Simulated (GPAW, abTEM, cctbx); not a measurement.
# BaOsO3: the scripts behind a bonding study

Short scripts, each with its output. The structure was built from the perovskite structure type, with a starting volume within about 10 % of a database entry's, and then relaxed; it need not be the stable form.

### 1. Relax the structure

```text
cell
1.0
     4.169892391    0.000000000    0.000000000
     0.000000000    4.169892391    0.000000000
     0.000000000    0.000000000    4.169892391
Ba Os O
1 1 3
Direct
0.000000000 0.000000000 0.000000000
0.500000000 0.500000000 0.500000000
0.000000000 0.500000000 0.500000000
0.500000000 0.000000000 0.500000000
0.500000000 0.500000000 0.000000000
```

```python
from ase.constraints import FixSymmetry
from ase.filters import FrechetCellFilter
from ase.io import read, write
from ase.optimize import BFGS
from ase.parallel import parprint
from gpaw import GPAW, PW, FermiDirac

atoms = read("start.vasp")
atoms.set_constraint(FixSymmetry(atoms))
atoms.calc = GPAW(mode=PW(900), xc="PBE", kpts={"size": (4, 4, 4), "gamma": True},
                 occupations=FermiDirac(0.05), maxiter=120, symmetry={"tolerance": 1e-5}, txt="relax.txt")
BFGS(FrechetCellFilter(atoms), maxstep=0.15).run(fmax=0.03, steps=40)
parprint("cell  %.4f %.4f %.4f  %.2f %.2f %.2f" % tuple(atoms.cell.cellpar()))
parprint("volume %.3f A^3, largest force %.3f eV/A, largest stress %.2f GPa" % (atoms.get_volume(), abs(atoms.get_forces()).max(), 160.218 * abs(atoms.get_stress()).max()))
atoms.set_constraint()
write("relaxed.vasp", atoms, direct=True)
```

```console
$ OMP_NUM_THREADS=1 mpirun -n 4 gpaw python run.py > gpaw.log
```

```text
      Step        Energy          fmax
BFGS:    0      -36.665105        1.236770
BFGS:    1      -36.727626        1.123490
BFGS:    2      -36.983696        0.048267
BFGS:    3      -36.984053        0.007397
cell  4.0374 4.0374 4.0374  90.00 90.00 90.00
volume 65.810 A^3, largest force 0.000 eV/A, largest stress 0.09 GPa
```

Time: 27 s on 4 cores of Arm Neoverse V2 (shared host), peak memory 0.85 GiB.

### 2. Build the all-electron density and subtract free atoms

```text
cell
1.0
     4.037365470    0.000000000    0.000000000
     0.000000000    4.037365470    0.000000000
     0.000000000    0.000000000    4.037365470
Os Ba O
1 1 3
Direct
0.500000000 0.500000000 0.500000000
0.000000000 0.000000000 0.000000000
0.000000000 0.500000000 0.500000000
0.500000000 0.000000000 0.500000000
0.500000000 0.500000000 0.000000000
```

```python
import numpy as np
from ase.io import read
from ase.units import Bohr
from gpaw import GPAW, PW, FermiDirac
from gpaw.calculator import GPAW as OldGPAW
from gpaw.mpi import serial_comm, world
from scipy.special import erfc
from scipy.spatial import cKDTree

atoms = read("cell.vasp")
atoms.calc = GPAW(mode=PW(550), xc="PBE", kpts={"size": (5, 5, 5), "gamma": True},
                 occupations=FermiDirac(0.05), maxiter=120, symmetry={"tolerance": 1e-5}, txt="scf.txt")
atoms.get_potential_energy()
rho = atoms.calc.get_all_electron_density(gridrefinement=2)
moments = atoms.get_magnetic_moments() if atoms.calc.get_number_of_spins() == 2 else np.zeros(len(atoms))
total = atoms.get_magnetic_moment() if moments.any() else 0.0
if world.rank == 0:
    free = OldGPAW(mode=PW(550), xc="PBE", txt=None, communicator=serial_comm)
    neutral = atoms.copy()
    neutral.set_initial_magnetic_moments(None)
    free.initialize(neutral)
    free.set_positions(neutral)
    drho = rho - free.get_all_electron_density(gridrefinement=2)
    # GPAW starts from confined atoms: exchange their smooth part for that of the datasets' free atoms
    h = np.stack(np.meshgrid(*[np.fft.fftfreq(n, 1 / n) for n in drho.shape], indexing="ij"), -1)
    gabs = np.linalg.norm(h @ atoms.cell.reciprocal(), axis=-1)
    tails = np.fft.fftn(free.get_pseudo_density(gridrefinement=2))
    g, form, v0 = np.linspace(0, gabs.max(), 1500), {}, 0
    for e in set(atoms.symbols):
        idx = atoms.symbols.search(e)
        d = free.setups[idx[0]].data
        r, w = d.rgd.r_g * Bohr, d.rgd.r_g**2 * d.rgd.dr_g
        j0 = np.sinc(2 * g[:, None] * r)
        smooth = sum(f * p**2 for f, p in zip(d.f_j, d.phit_jg)) + np.sqrt(4 * np.pi) * d.nct_g
        full = sum(f * p**2 for f, p in zip(d.f_j, d.phi_jg)) + np.sqrt(4 * np.pi) * d.nc_g
        phase = sum(np.exp(-2j * np.pi * h @ s) for s in atoms.get_scaled_positions()[idx])
        tails -= np.interp(gabs, g, j0 @ (smooth * w)) * phase * drho.size / atoms.get_volume()
        form[e] = j0 @ (full * w)
        v0 += 2 * np.pi / 3 * 14.3996 * (full * w * r**2).sum() * len(idx)  # V A^3
    tails *= 0.5 * erfc((gabs - 1.8) / 0.25)  # the tails differ at long wavelengths alone
    drho += np.fft.ifftn(tails).real  # crystal minus superposed spherical free atoms
    np.save("drho.npy", drho)
    dv = atoms.get_volume() / drho.size
    print("grid", drho.shape, " electrons %.3f" % (rho.sum() * dv), " moved by bonding %.3f e" % (abs(drho).sum() * dv / 2))
    pts = np.indices(drho.shape).reshape(3, -1).T / drho.shape @ atoms.cell
    shifts = (np.indices((3, 3, 3)).reshape(3, -1).T - 1) @ atoms.cell
    images = (atoms.positions[None] + shifts[:, None]).reshape(-1, 3)
    dist, idx = cKDTree(images).query(pts, k=4)
    out = drho.ravel()[dist[:, 0] > 0.5]
    print("deformation density beyond 0.5 A of the nuclei: max %.3f, min %.3f e/A^3" % (out.max(), out.min()))
    tie = dist < dist[:, :1] + 1e-4
    q = -np.bincount((idx % len(atoms))[tie], (drho.ravel()[:, None] / tie.sum(1, keepdims=True) * tie)[tie], len(atoms)) * dv
    print("atom        x       y       z   Voronoi charge  moment")
    for a, s, c, m in zip(atoms, atoms.get_scaled_positions(), q, moments):
        print("%-2s%-3d %7.4f %7.4f %7.4f %10.3f %10.2f" % (a.symbol, a.index + 1, *s, c, m))
    np.savez("free.npz", g=g, **form)
    print("mean inner potential of superposed free atoms %.3f V" % (v0 / atoms.get_volume()))
    print("total magnetic moment %.3f muB" % total)
```

```console
$ OMP_NUM_THREADS=1 mpirun -n 4 gpaw python run.py > gpaw.log
```

```text
grid (48, 48, 48)  electrons 156.000  moved by bonding 1.307 e
deformation density beyond 0.5 A of the nuclei: max 0.444, min -0.774 e/A^3
atom        x       y       z   Voronoi charge  moment
Os1    0.5000  0.5000  0.5000      0.417       0.00
Ba2    0.0000  0.0000  0.0000      0.151       0.00
O 3    0.0000  0.5000  0.5000     -0.190       0.00
O 4    0.5000  0.0000  0.5000     -0.190       0.00
O 5    0.5000  0.5000  0.0000     -0.190       0.00
mean inner potential of superposed free atoms 25.530 V
total magnetic moment 0.000 muB
```

Time: 7.5 s.

### 3. Fourier-transform the difference

```python
from cctbx import adptbx, crystal, miller, xray
from cctbx.eltbx import tiny_pse
import numpy as np

cs = crystal.symmetry(unit_cell=(4.0374, 4.0374, 4.0374, 90, 90, 90), space_group_symbol='Hall: -P 4 2 3')  # Pm-3m
atoms = [  # label, site, U (iso, or U11 U22 U33 U12 U13 U23 in A^2), occupancy
    ("Os1", (0.5, 0.5, 0.5), 0.0000, 1),
    ("Ba1", (0, 0, 0), 0.0000, 1),
    ("O1", (0, 0.5, 0.5), 0.0000, 1),
]
xs = xray.structure(crystal_symmetry=cs)
for label, site, u, occ in atoms:
    u = adptbx.u_cif_as_u_star(cs.unit_cell(), u) if isinstance(u, tuple) else u
    xs.add_scatterer(xray.scatterer(label, site=site, u=u, occupancy=occ))
xs.scattering_type_registry(table="wk1995")
drho = np.load("drho.npy")
T = np.array([[1, 0, 0], [0, 1, 0], [0, 0, 1]])  # conventional axes in terms of the primitive ones
dF = np.fft.ifftn(drho) * 65.81035  # electrons a conventional cell, indexed by primitive hkl
ms = miller.build_set(cs, anomalous_flag=False, d_min=0.9).sort("resolution")
iam = ms.structure_factors_from_scatterers(xs, algorithm="direct").f_calc()
p1 = xs.expand_to_p1()
z = np.array([tiny_pse.table(sc.scattering_type).atomic_number() for sc in p1.scatterers()])
x = np.array(p1.sites_frac())
free = np.load("free.npz")
print("static structure factors of the conventional cell: F in electrons, V (Mott-Bethe) in volts")
print("   h  k  l      d  |F| table  |F| free   |F| DFT   change   |V| free  |V| DFT  change %")
for h, d, table in list(zip(ms.indices(), ms.d_spacings().data(), iam.data()))[:16]:
    df = dF[tuple(np.rint(np.linalg.solve(T, h)).astype(int))]
    phase = np.exp(2j * np.pi * x @ h)
    f = sum(np.interp(1 / d, free["g"], free[sc.scattering_type]) * p for sc, p in zip(p1.scatterers(), phase))
    fz = (z * phase).sum()
    c = 14.3996 * d * d / (np.pi * cs.unit_cell().volume())
    v0, v1 = abs(fz - f) * c, abs(fz - f - df) * c
    print("%4d%3d%3d %7.4f %9.3f %9.3f %9.3f %8.3f %9.3f %8.3f %8s" % (h + (d, abs(table), abs(f), abs(f + df), abs(f + df) - abs(f), v0, v1, "%.1f" % (100 * (v1 / v0 - 1)) if v0 > 0.02 else "-")))
```

```console
$ python run.py
```

```text
static structure factors of the conventional cell: F in electrons, V (Mott-Bethe) in volts
   h  k  l      d  |F| table  |F| free   |F| DFT   change   |V| free  |V| DFT  change %
   0  1  0  4.0374    27.461    27.361    27.391    0.030     0.726    0.691     -4.7
   0  1  1  2.8549   106.293   106.317   105.953   -0.364    10.038   10.244      2.1
   1  1  1  2.3310     3.350     3.382     2.627   -0.755     2.793    2.508    -10.2
   0  2  0  2.0187   116.835   116.703   117.068    0.365    11.153   11.050     -0.9
   0  2  1  1.8056    23.186    23.029    23.180    0.151     1.129    1.094     -3.0
   1  2  1  1.6483    91.191    91.120    91.102   -0.019     6.221    6.225      0.1
   0  2  2  1.4274   100.221   100.144   100.207    0.062     7.926    7.918     -0.1
   1  2  2  1.3458    20.542    20.484    20.610    0.126     0.948    0.932     -1.7
   0  3  0  1.3458    20.542    20.484    20.293   -0.191     0.948    0.972      2.5
   0  3  1  1.2767    82.214    82.155    82.058   -0.097     4.751    4.762      0.2
   1  3  1  1.2173     7.821     7.776     7.809    0.033     1.215    1.219      0.3
   2  2  2  1.1655    89.844    89.850    89.950    0.101     6.258    6.249     -0.2
   0  3  2  1.1198    18.599    18.616    18.619    0.003     0.819    0.819     -0.0
   1  3  2  1.0790    75.710    75.688    75.774    0.086     3.918    3.911     -0.2
   0  4  0  1.0094    82.463    82.501    82.223   -0.278     5.215    5.235      0.4
   2  3  2  0.9792    17.220    17.224    17.316    0.092     0.720    0.713     -0.9
```

Time: 0.23 s on 1 core of Arm Neoverse V2 (shared host), peak memory 0.08 GiB.

### 4. Propagate a plane wave with and without the bonding term

```python
import abtem
import numpy as np
from ase.build import make_supercell
from ase.io import read

abtem.config.set({"dask.lazy": False, "fft": "fftw", "diagnostics.progress_bar": False})
M = [[0, -1, 0], [1, 0, 0], [0, 0, 1]]  # rows: x, y and beam direction in the primitive cell's axes
unit = make_supercell(read("cell.vasp"), M)
unit.set_cell(list(unit.cell.lengths()) + [90, 90, 90], scale_atoms=True)
unit.positions[:, 2] += 0.5047  # keeps atomic planes off the slice boundaries
unit.wrap()
slab = unit * (2, 2, 96)
print(slab.get_chemical_formula(), "| box %.2f x %.2f x %.2f A" % tuple(slab.cell.lengths()))

# change of the potential by bonding, from the DFT deformation density (Poisson's equation term by term)
drho = np.load("drho.npy")
prim = read("cell.vasp")
h = np.stack(np.meshgrid(*[np.fft.fftfreq(n, 1 / n) for n in drho.shape], indexing="ij"), -1).reshape(-1, 3).astype(int)
g2 = ((h @ prim.cell.reciprocal()) ** 2).sum(1)
keep = (g2 > 0) & (g2 < 2.5**2)
shape = (116, 116, 24)
vg = np.zeros(shape, complex)
hm = h[keep] @ np.array(M).T
move = np.exp(-2j * np.pi * hm[:, 2] * (0.5047 / unit.cell[2, 2] - 0.5 / shape[2]))  # the same shift, sampled at mid-points
vg[tuple(hm.T % np.array(shape)[:, None])] = -14.3996 / np.pi * (np.fft.fftn(drho).ravel() / drho.size)[keep] / g2[keep] * move
dV = np.fft.ifftn(vg).real * vg.size
dV = dV.reshape(116, 116, 4, 6).mean(3) * unit.cell[2, 2] / 4  # V A, projected in each slice
dV = np.tile(dV.transpose(2, 0, 1), (96, 2, 2))


def build(atoms):
    p = abtem.Potential(atoms, gpts=(232, 232), slice_thickness=[slab.cell[2, 2] / 384] * 384,
                        parametrization="lobato", projection="infinite", exit_planes=32).build()
    p.array[:] += BONDING * dV
    return p


sigmas = {'Os': 0.074, 'Ba': 0.078, 'O': 0.106}  # r.m.s. displacement along each axis, A
u = np.array([sigmas[s] for s in slab.symbols])[:, None]
rng = np.random.default_rng(807)


def potentials():
    for _ in range(3):  # frozen phonons, one configuration at a time
        atoms = slab.copy()
        atoms.positions += u * rng.standard_normal((len(atoms), 3))
        atoms.wrap()
        yield build(atoms)


for label, BONDING in (("IAM", 0.0), ("DFT", 1.0)):
    print("=====", label)
    rng = np.random.default_rng(807)  # the same displacements for both
    potential = build(slab)
    print("grid", potential.gpts, "slices", potential.num_slices)
    thickness = potential.exit_thicknesses
    wave = abtem.PlaneWave(energy=100000)
    dp = np.mean([wave.multislice(p).diffraction_patterns(max_angle="valid").array for p in potentials()], axis=0)
    hkl = [(0, 0, 0), (1, 0, 0), (1, 1, 0), (2, 0, 0), (2, 1, 0), (2, 2, 0), (3, 0, 0)]
    nx, ny = dp.shape[-2:]
    print("intensity of each beam, fraction of the incident wave")
    print("  t (A)" + "".join("%9s" % " ".join(map(str, h)) for h in hkl) + "  diffuse    total")
    grid = np.zeros((nx, ny), bool)
    grid[nx // 2 % 2::2, ny // 2 % 2::2] = True
    for t, a in list(zip(thickness, dp))[1:]:
        idx = [np.rint(np.array(M) @ np.linalg.solve([[1, 0, 0], [0, 1, 0], [0, 0, 1]], h)).astype(int) for h in hkl]
        print("%7.1f" % t + "".join("%9.5f" % a[nx // 2 + i[0] * 2, ny // 2 + i[1] * 2] for i in idx) + "%9.4f%9.4f" % (a[~grid].sum(), a.sum()))
```

```console
$ python run.py
```

```text
Ba384O1152Os384 | box 8.07 x 8.07 x 387.59 A
===== IAM
grid (232, 232) slices 384
intensity of each beam, fraction of the incident wave
  t (A)    0 0 0    1 0 0    1 1 0    2 0 0    2 1 0    2 2 0    3 0 0  diffuse    total
   32.3  0.73166  0.00135  0.00803  0.00764  0.00067  0.00288  0.00033   0.0713   0.9929
   64.6  0.70893  0.00015  0.00489  0.00868  0.00006  0.00043  0.00029   0.1142   0.9880
   96.9  0.61420  0.00042  0.01320  0.00669  0.00043  0.00249  0.00037   0.1543   0.9823
  129.2  0.58717  0.00047  0.01813  0.00505  0.00035  0.00259  0.00043   0.1808   0.9781
  161.5  0.53949  0.00065  0.02933  0.00137  0.00025  0.00121  0.00030   0.2047   0.9744
  193.8  0.52626  0.00072  0.03312  0.00131  0.00016  0.00029  0.00025   0.2142   0.9718
  226.1  0.49427  0.00054  0.03102  0.00309  0.00006  0.00021  0.00033   0.2237   0.9691
  258.4  0.45842  0.00048  0.02498  0.00462  0.00016  0.00027  0.00022   0.2372   0.9660
  290.7  0.43695  0.00045  0.02414  0.00484  0.00051  0.00028  0.00024   0.2559   0.9621
  323.0  0.44236  0.00042  0.02377  0.00393  0.00033  0.00025  0.00015   0.2715   0.9586
  355.3  0.44093  0.00042  0.02331  0.00158  0.00017  0.00002  0.00029   0.2813   0.9557
  387.6  0.43766  0.00028  0.02048  0.00033  0.00027  0.00093  0.00058   0.2941   0.9525
===== DFT
grid (232, 232) slices 384
intensity of each beam, fraction of the incident wave
  t (A)    0 0 0    1 0 0    1 1 0    2 0 0    2 1 0    2 2 0    3 0 0  diffuse    total
   32.3  0.73380  0.00136  0.00797  0.00723  0.00066  0.00277  0.00033   0.0713   0.9929
   64.6  0.71619  0.00013  0.00441  0.00749  0.00005  0.00037  0.00027   0.1140   0.9880
   96.9  0.62725  0.00038  0.01134  0.00517  0.00043  0.00263  0.00037   0.1543   0.9823
  129.2  0.60419  0.00043  0.01466  0.00376  0.00035  0.00237  0.00042   0.1811   0.9780
  161.5  0.56013  0.00061  0.02362  0.00080  0.00026  0.00085  0.00028   0.2061   0.9742
  193.8  0.54966  0.00069  0.02665  0.00051  0.00014  0.00023  0.00027   0.2163   0.9714
  226.1  0.51955  0.00053  0.02450  0.00160  0.00006  0.00036  0.00031   0.2270   0.9685
  258.4  0.48183  0.00051  0.01902  0.00269  0.00016  0.00020  0.00019   0.2418   0.9651
  290.7  0.45426  0.00056  0.01803  0.00293  0.00052  0.00035  0.00025   0.2626   0.9609
  323.0  0.45404  0.00057  0.01735  0.00256  0.00031  0.00044  0.00015   0.2805   0.9570
  355.3  0.44623  0.00056  0.01726  0.00113  0.00015  0.00006  0.00027   0.2923   0.9537
  387.6  0.43669  0.00043  0.01552  0.00021  0.00021  0.00067  0.00059   0.3058   0.9502
```

Time: 25 s.

[Outputs are excerpts: Python notices, other lines and further rows are left out; steps that failed or that the build refused (PBEsol, TPSS) are not shown.]

[Logs are printed without paths, hosts, clocks, repeated set-up lines and the standing remarks that a program may print on its own settings, such as how far it seeks lower states.]
